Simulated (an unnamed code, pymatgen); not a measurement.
# What cell gives these lines?

The list is the powder pattern of one crystalline phase, taken with neutrons of λ = 1.594 Å (absorption by B left out). It contains Bi, Co, C and B. Its calculated density is 9.10 g/cm³.

The pattern is calculated, not measured: kinematic powder neutron diffraction, constant wavelength, bound coherent scattering lengths of natural elements, Lorentz factor 1/(sin² θ cos θ), nuclear scattering alone (pymatgen; isotropic B of 0.81 Å² (Bi), 1.28 Å² (Co), 2.07 Å² (C) and 1.79 Å² (B)). Listed are lines of intensity 0.1 or more between 10° and 105°.

2θ in degrees (relative intensity): 18.277 (20), 27.068 (13), 36.277 (94), 37.041 (16), 37.855 (62), 40.912 (97), 52.242 (98), 52.817 (1.1), 54.001 (0.7), 55.814 (8.4), 56.910 (16), 59.815 (3.0), 65.762 (21), 66.303 (42), 69.383 (100), 73.437 (3.8), 77.018 (45), 78.457 (1.3), 78.883 (12), 79.968 (4.3), 80.893 (31), 83.389 (0.4), 88.234 (31), 88.690 (13), 89.185 (13), 90.059 (11), 91.125 (43), 95.889 (3.3), 96.807 (7.5), 99.845 (1.0), 100.811 (0.7), 101.237 (31), 103.261 (21)

Find the lattice, the cell and the symmetry.

The lines index on tetragonal axes, where 1/d² = (h² + k²)/a² + l²/c². Least squares over the listed lines gives 1/a² = 0.076288 and 1/c² = 0.009928 Å⁻².

```
2θ (°)  1/d² obs  hkl  1/d² calc
18.277   0.03971  002    0.03971
27.068   0.08622  101    0.08622
36.277   0.15258  110    0.15258
37.041   0.15884  004    0.15884
37.855   0.16564  103    0.16564
40.912   0.19229  112    0.19229
52.242   0.30515  200    0.30515
52.817   0.31142  114    0.31142
54.001   0.32448  105    0.32448
55.814   0.34486  202    0.34486
56.910   0.35740  006    0.35740
59.815   0.39137  211    0.39137
65.762   0.46400  204    0.46400
66.303   0.47079  213    0.47079
```

(The table shows the first 14 lines; the rest index alike.) Cell: a = 3.6205 Å, c = 10.0363 Å; volume 131.6 Å³.

All indices obey h+k+l=2n, so the lattice is body-centred (I). The space group sets no further condition on zones or rows. Absences alone leave I4, I-4, I4/m, I422, I4mm, I-4m2, I-42m and I4/mmm; intensities must choose among them.

The cell's mass is ρV/1.6605 = 721 u, which 2 × Co2BiB2C (360.48 u each) matches.

Structure used (Co2BiB2C, I4/mmm (no. 139)):

```
site  atom    x    y       z
  2b    Bi  1/2  1/2       0
  4d    Co  1/2    0     1/4
  2a     C    0    0       0
  4e     B  1/2  1/2  0.3477
```

A made-up structure: cell and coordinates come from a PBEsol relaxation of a made-up starting structure.

What the underlying runs cost (Co2BiB2C), all on 4 threads of Intel Xeon Platinum 8581C at 2.30GHz (Emerald Rapids), shared host:

| program | run | level | atoms | k-mesh | cutoff | wall time |
| --- | --- | --- | --- | --- | --- | --- |
| pymatgen | neutron powder pattern | – | – | – | – | 1 s |
| unnamed code | cell relaxation | PBEsol, spin-polarised | 6 | 10×10×10 | 420 eV | 46 s |

[Logs are printed without paths, hosts, clocks, repeated set-up lines and the standing remarks that a program may print on its own settings, such as how far it seeks lower states.]

[A formula made up here can match a known compound.]
